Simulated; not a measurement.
# Gap series from Cu(100) / 4.75 Å vacuum / Cu(100)

The current across several gaps between the same faces, first Cu(100) / 4.75 Å vacuum / Cu(100).

Program: an electronic-structure code. Level of theory: plane-wave DFT, LDA, PAW files; density and current solved under bias between two reservoirs (Landauer), atoms on ideal sites. Results are calculated unless marked as measured.

### Step 1. The starting structure

The cell holds 28 atoms: 28 Cu. Cell: a = 2.556 Å, b = 2.556 Å, c = 65.744 Å, α = 90.0°, β = 90.0°, γ = 90.0°. It derives from Cu. Regions: left lead, 14 atoms (14 Cu); right lead, 14 atoms (14 Cu). Vacuum lies along c.

### Step 2. The sweep at 4.75 Å

The density is solved on a 8×8 mesh with one point along the slab's normal, since vacuum closes the cell; the transmission takes a finer 16×16 mesh, because tunnelling weighs small parts of the zone. The current is taken at 300 K, and the energy step of 0.036 eV resolves that Fermi function; the density is filled with the wider smearing of 0.1 eV, which the coarser mesh needs. The outer part of each lead acts as a reservoir.

The input, input.yaml:

```yaml
crystal:
  lattice:
    - [2.5561627297, 0.0, 0.0]
    - [0.0, 2.5561627297, 0.0]
    - [0.0, 0.0, 65.74448]
  atoms:
    - { symbol: Cu, position: [0.0, 0.0, 0.1064728172] }
    - { symbol: Cu, position: [0.5, 0.5, 0.1339653154] }
    - { symbol: Cu, position: [0.0, 0.0, 0.1614578136] }
    - { symbol: Cu, position: [0.5, 0.5, 0.1889503119] }
    - { symbol: Cu, position: [0.0, 0.0, 0.2164428101] }
    - { symbol: Cu, position: [0.5, 0.5, 0.2439353083] }
    - { symbol: Cu, position: [0.0, 0.0, 0.2714278066] }
    - { symbol: Cu, position: [0.5, 0.5, 0.2989203048] }
    - { symbol: Cu, position: [0.0, 0.0, 0.326412803] }
    - { symbol: Cu, position: [0.5, 0.5, 0.3539053013] }
    - { symbol: Cu, position: [0.0, 0.0, 0.3813977995] }
    - { symbol: Cu, position: [0.5, 0.5, 0.4088902977] }
    - { symbol: Cu, position: [0.0, 0.0, 0.4363827959] }
    - { symbol: Cu, position: [0.5, 0.5, 0.4638752942] }
    - { symbol: Cu, position: [0.5, 0.5, 0.5361247058] }
    - { symbol: Cu, position: [0.0, 0.0, 0.5636172041] }
    - { symbol: Cu, position: [0.5, 0.5, 0.5911097023] }
    - { symbol: Cu, position: [0.0, 0.0, 0.6186022005] }
    - { symbol: Cu, position: [0.5, 0.5, 0.6460946987] }
    - { symbol: Cu, position: [0.0, 0.0, 0.673587197] }
    - { symbol: Cu, position: [0.5, 0.5, 0.7010796952] }
    - { symbol: Cu, position: [0.0, 0.0, 0.7285721934] }
    - { symbol: Cu, position: [0.5, 0.5, 0.7560646917] }
    - { symbol: Cu, position: [0.0, 0.0, 0.7835571899] }
    - { symbol: Cu, position: [0.5, 0.5, 0.8110496881] }
    - { symbol: Cu, position: [0.0, 0.0, 0.8385421864] }
    - { symbol: Cu, position: [0.5, 0.5, 0.8660346846] }
    - { symbol: Cu, position: [0.0, 0.0, 0.8935271828] }
kpoints:
  mp_grid: { grid: [8, 8, 1] }
hamiltonian:
  xc: lda
scf:
  occupations: { method: fermi_dirac, width: 0.1 }
  max_iter: 80
output:
  current_voltage:
    leads: [[6, 8], [20, 22]]
    bias: [0.6]
    kmesh: [16, 16]
    de: 0.036
    electrode_ends: [13, 14]
  write_potential: true
  write_density: true
  volumetric_format: npy
  elf: true
```

Run with:

```sh
dft run input.yaml --threads 4 --pin off --max-ram 15360MiB --backend cpu --events-out ev --progress --plain --runs-dir out
```

Numbers of over 12 decimals in the logs are rounded to 6 here.

The log of the run:

```text
Engine: dft, x86_64-unknown-linux-gnu
Pseudopotentials: kind: paw
Pseudopotential: Cu, paw, valence charge 19, recommended cutoff 420 eV (normal), Cu.paw
Functional definition: SPW92
  exchange = slater_x
  correlation = pw_c
Crystal: 28 atoms, lattice volume = 429.572 Å³
Basis set: ecut = 420 eV, 8439 PW (Γ)
Bands: 320, of which v1, the nominal top of the filled ones, is band 266 counted from 1 (265 counted from 0)
Symmetry: 16 space group operations
Space group: P4/mmm (ITA 123), of the structure as read, at distance tolerance 7.5e-5 Å
k-points: 15 of 64
Non-local potential: Cu, projectors of the file, l = 0: 3, l = 1: 2, l = 2: 3, l = 3: 1
PAW form: soft (Blöchl's): semilocal exchange-correlation on the pseudo side does not see the compensation charge
PAW frozen core: Cu, regenerated for the run's functional, and the local potential with it (the file was generated under x = pbe(κ = 0.804, μ = 0.219515), c = pbe(β = 0.066725))
PAW one-centre angular grid: Cu, 590 points (default); XC on 64 Gauss nodes
Initial density: superposition of atomic densities (neutral atoms: chi_scale 0, normalization atom), corrected by the library's trained network
Initial wavefunctions: pseudopotential atomic-orbital guess
Functional: x = slater, c = lda
SCF iter   1: F=—  HF=-183555.931971 eV  |F-HF|=—  |Δ(HF+E_count)|=         —  Δρ=2.18e-2  dr2=2.38e0  ethr=1.77e-3  ⟨swp⟩=5.8  Hψ=17347  notcnv=0  defer=272
preconditioner: auto → LDOS  [metal: Δε(μ)=0.033 eV  Ē_g=9.564 eV  σ=0.100 eV  W_gap=0.08  n_scr=174 (ndim 8)  ℏωp=31.4 eV  f_vac=0.216  D(μ)=11.97/eV (n_scr^D=46)  β→1.0]
SCF iter   2: F=—  HF=-183557.887716 eV  |F-HF|=—  |Δ(HF+E_count)|=    1.96e0  Δρ=5.91e-2  dr2=8.00e0  ethr=4.47e-4  ⟨swp⟩=2.8  Hψ=10110  notcnv=0  defer=551  recentre
SCF iter   3: F=—  HF=-183555.710358 eV  |F-HF|=—  |Δ(HF+E_count)|=    2.18e0  Δρ=5.83e-3  dr2=1.13e-1  ethr=4.47e-4  ⟨swp⟩=2.4  Hψ=9040  notcnv=0  defer=560
SCF iter   4: F=—  HF=-183555.691885 eV  |F-HF|=—  |Δ(HF+E_count)|=   1.85e-2  Δρ=1.45e-3  dr2=8.16e-3  ethr=2.12e-5  ⟨swp⟩=2.2  Hψ=7368  notcnv=0  defer=555
SCF iter   5: F=—  HF=-183555.690853 eV  |F-HF|=—  |Δ(HF+E_count)|=   1.03e-3  Δρ=4.08e-4  dr2=1.28e-3  ethr=1.53e-6  ⟨swp⟩=2.3  Hψ=6815  notcnv=0  defer=555
SCF iter   6: F=—  HF=-183555.690840 eV  |F-HF|=—  |Δ(HF+E_count)|=   1.29e-5  Δρ=1.93e-4  dr2=2.90e-4  ethr=2.41e-7  ⟨swp⟩=2.1  Hψ=6424  notcnv=0  defer=555
SCF iter   7: F=—  HF=-183555.690835 eV  |F-HF|=—  |Δ(HF+E_count)|=   4.86e-6  Δρ=8.57e-5  dr2=9.44e-5  ethr=5.46e-8  ⟨swp⟩=2.0  Hψ=5936  notcnv=0  defer=555
SCF iter   8: F=—  HF=-183555.691037 eV  |F-HF|=—  |Δ(HF+E_count)|=   2.02e-4  Δρ=3.42e-5  dr2=8.53e-6  ethr=1.78e-8  ⟨swp⟩=2.0  Hψ=5897  notcnv=0  defer=555
SCF iter   9: F=—  HF=-183555.691037 eV  |F-HF|=—  |Δ(HF+E_count)|=   4.53e-7  Δρ=1.23e-5  dr2=1.73e-6  ethr=1.60e-9  ⟨swp⟩=2.2  Hψ=6340  notcnv=0  defer=555
SCF iter  10: F=—  HF=-183555.691038 eV  |F-HF|=—  |Δ(HF+E_count)|=   3.70e-7  Δρ=1.06e-5  dr2=7.22e-7  ethr=3.26e-10  ⟨swp⟩=2.1  Hψ=6653  notcnv=0  defer=555
SCF iter  11: F=-183555.691037 eV  HF=-183555.691037 eV  |F-HF|=8.82e-9  |Δ(HF+E_count)|=   2.58e-8  Δρ=2.25e-6  dr2=1.80e-8  ethr=1.88e-11  ⟨swp⟩=12.7  Hψ=26635  notcnv=0
SCF 1 converged in 11 iterations: F = -183555.691037 eV  dr2 = 1.80e-8
  greatest PAW one-centre occupation: 1.000 electrons in one spin orbital (limit 2), on the Cu atom at site 14 (counted from 0), in its partial waves of l = 0
bias +0 V, iteration  1: dr2 6.71e-2 eV, mean Fermi level 11.4698 eV
bias +0 V, iteration  2: dr2 2.09e-3 eV, mean Fermi level 11.4645 eV
bias +0 V, iteration  3: dr2 3.84e-3 eV, mean Fermi level 11.4714 eV
bias +0 V, iteration  4: dr2 1.47e-4 eV, mean Fermi level 11.4691 eV
bias +0 V, iteration  5: dr2 4.64e-5 eV, mean Fermi level 11.4698 eV
bias +0 V, iteration  6: dr2 3.82e-6 eV, mean Fermi level 11.4696 eV
bias +0 V, iteration  7: dr2 5.00e-7 eV, mean Fermi level 11.4697 eV
bias +0 V, iteration  8: dr2 8.32e-8 eV, mean Fermi level 11.4697 eV
bias +0.6 V, iteration  1: dr2 2.50e2 eV, mean Fermi level 11.4898 eV
bias +0.6 V, iteration  2: dr2 9.67e1 eV, mean Fermi level 11.4703 eV
bias +0.6 V, iteration  3: dr2 1.11e1 eV, mean Fermi level 11.4847 eV
bias +0.6 V, iteration  4: dr2 2.32e-1 eV, mean Fermi level 11.4719 eV
bias +0.6 V, iteration  5: dr2 3.77e-3 eV, mean Fermi level 11.4706 eV
bias +0.6 V, iteration  6: dr2 2.70e-4 eV, mean Fermi level 11.4699 eV
bias +0.6 V, iteration  7: dr2 2.64e-4 eV, mean Fermi level 11.4705 eV
bias +0.6 V, iteration  8: dr2 7.05e-5 eV, mean Fermi level 11.4703 eV
bias +0.6 V, iteration  9: dr2 9.52e-6 eV, mean Fermi level 11.4703 eV
bias +0.6 V, iteration 10: dr2 5.02e-7 eV, mean Fermi level 11.4703 eV
bias +0.6 V, iteration 11: dr2 3.20e-8 eV, mean Fermi level 11.4703 eV
transmission: 138 of 1350 steps passed
transmission: 270 of 1350 steps passed
[...]
transmission: 1350 of 1350 steps passed
WARN: The output density's exchange-correlation potential varies sharply where the density is thin. Do not read a vacuum level from v_tot or v_xc, or from such a field of the output density. On a cell that repeats whose density bears no net charge and no dipole along the vacuum's axis use v_es (v_loc + v_h of the components); under efield.dipole_correction with no amplitude use v_es + v_field, which holds any externa [...]
SCF converged after 11 iterations
Free energy (F): -183555.691037 eV
Harris-Foulkes:  -183555.691037 eV  (|F-HF|=8.82e-9)
Internal energy: -183555.323710 eV  (E = F + TS)
E sigma→0 (E₀):  -183555.507374 eV
Entropy (-TS):   -0.367328 eV (-13.119 meV/atom)
Fermi energy:    11.463129 eV
--- Per-component energies (eV) ---
  E_band       = -12743.648161
  E_kinetic    = 8408.839779
  E_local      = -1327464.988771  (includes V_loc(G=0)·N_el)
  E_nonlocal   = 11048.074135
  E_hartree    = 655584.889378
  E_xc         = -2487.259145
  E_vxc        = -3225.693312  (∫ρ·V_xc dr)
  E_paw        = -44622.768128  (= ΣΔE_a)
  E_vpaw       = -12679.625409  (= ΣTr[D̂ρ^β])
  E_aug_tail   = 0.005884  (compensation charges beyond the density's cutoff)
  E_ewald      = 515965.292676
  E_core_change = 12.590482  (= ΣΔE_core)
  E_smearing   = -0.367328  (= −TS)
  E_closure    = -0.000000  (closes the sum)
  Σ components = -183555.691037   (vs F -183555.691037, Δ=0.00e0)
--- Band table (eV; the first three rows and the last of 15) ---
  k-point 0: bands = [... 262 lower, 9.9715, 9.9715, 9.9860, 9.9860, 9.9896, 9.9896, 9.9940, 9.9940, ... 50 higher]
  k-point 1: bands = [... 262 lower, 9.9021, 9.9022, 9.9304, 9.9305, 9.9938, 9.9938, 9.9963, 9.9964, ... 50 higher]
  k-point 2: bands = [... 262 lower, 9.9567, 9.9567, 9.9599, 9.9601, 10.0223, 10.0617, 10.5295, 10.5825, ... 50 higher]
  k-point 14: bands = [... 262 lower, 13.9879, 13.9879, 14.6487, 14.6487, 14.6546, 14.6546, 15.4063, 15.4063, ... 50 higher]
--- Current–voltage curve ---
  leads      : [6, 8] from 7.00 to 30.50 and [20, 22] from 35.25 to 58.74 Å, reservoirs outside 21.95 and 43.79
  electrodes : end at 30.50 and 35.25 Å
  density    : 322 bands, filled at a thermal energy of 1.000e-1 eV; current at 300 K
  bias (V)   current (A)   every other point   every other energy   edges, levels   drop (V)   electrons moved   misfit (meV)   iterations
        +0      0.0000e0            0.0000e0             0.0000e0        0.0000e0     +0.000            0.00e0           37.4   8
      +0.6     3.3281e-6           3.3099e-6            3.3282e-6      6.4287e-13     +0.578           8.68e-3           37.6   11
  At 0 V the conductance is 5.4793e-6 S, 8.3859e13 S/m².
```

Wall time 4.8 min (4 threads of Intel Xeon Platinum 8488C (Sapphire Rapids), shared host); peak memory 5.2 GiB.

Numbers from this step:

| Quantity | Value |
| --- | --- |
| free energy | -183555.6910 eV |
| energy at zero smearing | -183555.5074 eV |
| Fermi energy | 11.46 eV |
| conductance at 0 V | 8.39e13 S/m² |
| conductance at 0 V per cell | 0.07072 G₀ |
| current at 0.6 V | 3.33e-6 A |
| voltage drop at 0.6 V | 0.5781 V |
| cell area | 6.534 Å² |
| I/V at the lowest positive bias, per cell | 0.07159 G₀ |

Cell area 6.534 Å². The current through one cell, I by bias:

```csv
bias (V),"current through one cell, I (μA)"
0.000,0
0.600,3.33
```

Curves for up to five of the biases; the window between the two Fermi levels is ±V/2. Table of transmission per spin, zone mean by energy, zero at the mean Fermi level; read off at these points:

```csv
energy (eV),0 V,0.6 V
-0.576,-,0.0476
-0.540,-,0.0486
-0.504,-,0.0497
-0.468,-,0.0510
-0.432,-,0.0522
-0.396,-,0.0535
-0.360,-,0.0548
-0.324,-,0.0561
-0.288,0.0574,0.0576
-0.252,0.0589,0.0591
-0.216,0.0604,0.0606
-0.180,0.0620,0.0622
-0.144,0.0636,0.0634
-0.108,0.0653,0.0656
-0.072,0.0670,0.0673
-0.036,0.0688,0.0691
0.000,0.0707,0.0709
0.036,0.0726,0.0728
0.072,0.0745,0.0748
0.108,0.0765,0.0768
0.144,0.0783,0.0789
0.180,0.0809,0.0810
0.216,0.0830,0.0832
0.252,0.0852,0.0855
0.288,0.0875,0.0878
0.324,-,0.0902
0.360,-,0.0926
0.396,-,0.0951
0.432,-,0.0974
0.468,-,0.0997
0.504,-,0.102
0.540,-,0.104
0.576,-,0.107
```

Open channels of the leads at 0 V, zone mean against energy, zero at the Fermi level:

| energy (eV) | channels left | channels right |
| --- | --- | --- |
| -0.288 | 0.879 | 0.879 |
| -0.252 | 0.863 | 0.863 |
| -0.216 | 0.863 | 0.863 |
| -0.180 | 0.895 | 0.895 |
| -0.144 | 0.895 | 0.895 |
| -0.108 | 0.895 | 0.895 |
| -0.072 | 0.895 | 0.895 |
| -0.036 | 0.895 | 0.895 |
| 0.000 | 0.926 | 0.926 |
| 0.036 | 0.926 | 0.926 |
| 0.072 | 0.926 | 0.926 |
| 0.108 | 0.926 | 0.926 |
| 0.144 | 0.926 | 0.926 |
| 0.180 | 0.926 | 0.926 |
| 0.216 | 0.957 | 0.957 |
| 0.252 | 0.926 | 0.926 |
| 0.288 | 0.926 | 0.926 |

Table of Hartree potential energy less that at 0 V, planar mean, 0.6 V by z:

| z (Å) | Hartree potential energy less that at 0 V, planar mean, 0.6 V (eV) |
| --- | --- |
| 0.0 | -0.0036 |
| 2.5 | 0.133 |
| 5.0 | 0.264 |
| 7.5 | 0.299 |
| 10.0 | 0.298 |
| 12.5 | 0.296 |
| 15.0 | 0.291 |
| 17.5 | 0.292 |
| 20.0 | 0.289 |
| 22.5 | 0.288 |
| 25.0 | 0.291 |
| 27.5 | 0.288 |
| 30.0 | 0.284 |
| 32.5 | 0.0933 |
| 35.0 | -0.288 |
| 37.5 | -0.289 |
| 40.0 | -0.288 |
| 42.5 | -0.291 |
| 45.0 | -0.287 |
| 47.5 | -0.289 |
| 50.0 | -0.293 |
| 52.5 | -0.293 |
| 55.0 | -0.297 |
| 57.5 | -0.298 |
| 60.0 | -0.292 |
| 62.5 | -0.179 |
| 65.0 | -0.0441 |

Electrostatic potential energy in the ca plane at fractional y = 0.000, with atoms of Cu within 0.2 Å of it. With pseudopotentials it is smooth inside the atoms' cores, unlike the true potential.

Ten even steps from '0' (-43 eV) to '9' (16 eV), each cell a mean:
```
00169999830027999983002799997300279999999999
32489999863258999986225899998522589999999999
77899999987789999998778999999877899999999999
99999999999999999999999999999999999999999999
88899999998889999999889999999988999999999999
44689999974468999997446899999744699999999999
00279999840037999984003799998400389999999999
00169999720016999972001699997200179999999999
```
Columns run along c (16.0 Å, from fractional 0.73 to 0.97 of the cell; values clipped at the 3rd and 97th percentile), rows up along a (2.6 Å). Atoms in or near the plane, at fractional coordinates: Cu at (0.73, 0.00), Cu at (0.78, 0.00), Cu at (0.84, 0.00), Cu at (0.89, 0.00).

Valence density in the ca plane at fractional y = 0.000, with atoms of Cu within 0.2 Å of it. It is the smooth field of the valence electrons, not physical close to the nuclei.

Ten steps, logarithmic in the rise over the least value, from '0' (0 e/Å³) to '9' (49 e/Å³), each cell a mean:
```
88620000148852000014885100001588510000000000
45310000124531000012553100001255300000000000
11100000011110000001111000000111100000000000
00000000000000000000000000000000000000000000
11100000001110000000111000000011000000000000
33210000013321000001332100000233200000000000
77510000137751000014774100001477410000000000
99720000159962000015996200001599610000000000
```
Columns run along c (16.0 Å, from fractional 0.73 to 0.97 of the cell), rows up along a (2.6 Å). Atoms in or near the plane, at fractional coordinates: Cu at (0.73, 0.00), Cu at (0.78, 0.00), Cu at (0.84, 0.00), Cu at (0.89, 0.00).

ELF in the ca plane at fractional y = 0.000, with atoms of Cu within 0.2 Å of it. It is the smooth field of the valence electrons, not physical close to the nuclei.

Ten even steps from '0' (0.00) to '9' (0.83), each cell a mean:
```
67422222226732222223673222222377311100000000
33222222223322222222332222222233211100000000
22223223222222322322222232222222222100000000
22233223332223322333222332233322222100000000
22233223322223322332222332233222222100000000
22222223222222222322222222222222211100000000
56322222225632222222563222222255311100000000
89522222238942222223894222222399421100000000
```
Columns run along c (16.0 Å, from fractional 0.73 to 0.97 of the cell), rows up along a (2.6 Å). Atoms in or near the plane, at fractional coordinates: Cu at (0.73, 0.00), Cu at (0.78, 0.00), Cu at (0.84, 0.00), Cu at (0.89, 0.00).

I/V at 0.6 V is 0.07159 G0 per cell.

By hand: at 0.6 V the transmission averages 0.0716 per spin between −V/2 and V/2, so I ≈ G0 T V = 7.748×10⁻⁵ S × 0.0716 × 0.6 V = 3.3e-6 A, against 3.3e-6 A from the program's sum.

### Step 3. The sweep at 6.5 Å, gap 6.5 A, plane to plane

The electrodes are moved to 6.5 Å; the physical settings stay.

The cell differs from the one that the last finished run ended in (c 65.744 → 67.494 Å).

The input, input.yaml:

```yaml
crystal:
  lattice:
    - [2.5561627297, 0.0, 0.0]
    - [0.0, 2.5561627297, 0.0]
    - [0.0, 0.0, 67.49448]
  atoms:
    - { symbol: Cu, position: [0.0, 0.0, 0.1037121851] }
    - { symbol: Cu, position: [0.5, 0.5, 0.1304918565] }
    - { symbol: Cu, position: [0.0, 0.0, 0.157271528] }
    - { symbol: Cu, position: [0.5, 0.5, 0.1840511994] }
    - { symbol: Cu, position: [0.0, 0.0, 0.2108308709] }
    - { symbol: Cu, position: [0.5, 0.5, 0.2376105424] }
    - { symbol: Cu, position: [0.0, 0.0, 0.2643902138] }
    - { symbol: Cu, position: [0.5, 0.5, 0.2911698853] }
    - { symbol: Cu, position: [0.0, 0.0, 0.3179495568] }
    - { symbol: Cu, position: [0.5, 0.5, 0.3447292282] }
    - { symbol: Cu, position: [0.0, 0.0, 0.3715088997] }
    - { symbol: Cu, position: [0.5, 0.5, 0.3982885712] }
    - { symbol: Cu, position: [0.0, 0.0, 0.4250682426] }
    - { symbol: Cu, position: [0.5, 0.5, 0.4518479141] }
    - { symbol: Cu, position: [0.5, 0.5, 0.5481520859] }
    - { symbol: Cu, position: [0.0, 0.0, 0.5749317574] }
    - { symbol: Cu, position: [0.5, 0.5, 0.6017114288] }
    - { symbol: Cu, position: [0.0, 0.0, 0.6284911003] }
    - { symbol: Cu, position: [0.5, 0.5, 0.6552707718] }
    - { symbol: Cu, position: [0.0, 0.0, 0.6820504432] }
    - { symbol: Cu, position: [0.5, 0.5, 0.7088301147] }
    - { symbol: Cu, position: [0.0, 0.0, 0.7356097862] }
    - { symbol: Cu, position: [0.5, 0.5, 0.7623894576] }
    - { symbol: Cu, position: [0.0, 0.0, 0.7891691291] }
    - { symbol: Cu, position: [0.5, 0.5, 0.8159488006] }
    - { symbol: Cu, position: [0.0, 0.0, 0.842728472] }
    - { symbol: Cu, position: [0.5, 0.5, 0.8695081435] }
    - { symbol: Cu, position: [0.0, 0.0, 0.8962878149] }
kpoints:
  mp_grid: { grid: [8, 8, 1] }
hamiltonian:
  xc: lda
scf:
  occupations: { method: fermi_dirac, width: 0.1 }
  max_iter: 80
output:
  current_voltage:
    leads: [[6, 8], [20, 22]]
    bias: [0.6]
    kmesh: [16, 16]
    de: 0.036
    electrode_ends: [13, 14]
  write_potential: true
  write_density: true
  volumetric_format: npy
```

The log of the run:

```text
[...]
Crystal: 28 atoms, lattice volume = 441.007 Å³
Basis set: ecut = 420 eV, 8685 PW (Γ)
Bands: 320, of which v1, the nominal top of the filled ones, is band 266 counted from 1 (265 counted from 0)
Symmetry: 16 space group operations
[...]
k-points: 15 of 64
[...]
k-point 2: bands = [... 262 lower, 9.5380, 9.5380, 9.5388, 9.5388, 9.6207, 9.6252, 10.1341, 10.1408, ... 50 higher]
  k-point 14: bands = [... 262 lower, 13.5669, 13.5669, 14.2319, 14.2319, 14.2322, 14.2322, 14.9907, 14.9907, ... 50 higher]
--- Current–voltage curve ---
[...]
electrodes : end at 30.50 and 37.00 Å
  density    : 322 bands, filled at a thermal energy of 1.000e-1 eV; current at 300 K
[...]
At 0 V the conductance is 2.0073e-7 S, 3.0721e12 S/m².
[key lines of the parts left out:]
SCF converged after 11 iterations
Free energy (F): -183555.652391 eV
Fermi energy:    11.045083 eV
```

It took 4.9 min on 4 threads; peak memory 4.7 GiB; 18 min of CPU time.

Numbers from this step:

* free energy: -183555.6524 eV
* energy at zero smearing: -183555.4691 eV
* Fermi energy: 11.05 eV
* conductance at 0 V: 3.07e12 S/m²
* conductance at 0 V per cell: 0.002591 G₀
* current at 0.6 V: 1.26e-7 A
* voltage drop at 0.6 V: 0.5982 V
* I/V at the lowest positive bias, per cell: 0.002710 G₀

(Part 1 of 2 ends here.)

[Logs are printed without paths, hosts, clocks, repeated set-up lines and the standing remarks that a program may print on its own settings, such as how far it seeks lower states.]

[Hosts, paths, dates, database ids (printed as entryN), source tags and the programs' standing remarks are cut or masked in the printed files.]
